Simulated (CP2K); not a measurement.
The C K edge of 2-chloropyridine was computed by TDDFT (CP2K XAS_TDP, aug-pc-1, TDA) at these levels: PBE, PBEh(45%) and PBEh(45%) + GW2X. The first three lines of C2 (bonded to C, Cl and N) with a strength over 0.0015, energy in eV and strength:

```tsv
run	first	second	third
1	287.71 (0.061)	289.63 (0.055)	294.42 (0.008)
2	282.85 (0.062)	284.77 (0.056)	289.27 (0.002)
3	269.63 (0.002)	270.14 (0.027)	271.89 (0.006)
```

Which run is which?

Run 1: PBEh(45%) + GW2X (45 % exact exchange). Run 2: PBEh(45%) (45 % exact exchange). Run 3: PBE (0 % exact exchange). Self-interaction lifts the core level, so the uncorrected lines rise with the share of exact exchange. The GW2X run keeps the spacings of its parent: 1.92 eV between the first two lines in run 1, 1.92 eV in run 2. Its shift is +4.86 eV, since the Kohn–Sham level at this share of exchange lies that far above the quasiparticle level.

Run times and hardware (CP2K, core-level spectrum, C5H4ClN, 11 atoms, basis aug-pc-1), all on 2 threads of Arm Neoverse V1, shared host:

| level | runs | wall time |
| --- | --- | --- |
| PBEh(45%), all-electron | 2 | 63 s to 2.2 min each |
| PBE, all-electron | 1 | 1.7 min |

[Banner, clock and machine lines of the logs are left out without a mark of their own.]

[Logs are printed without paths, hosts, clocks, repeated set-up lines and the standing remarks that a program may print on its own settings, such as how far it seeks lower states.]

[Hosts, paths, dates, database ids (printed as entryN), source tags and the programs' standing remarks are cut or masked in the printed files.]
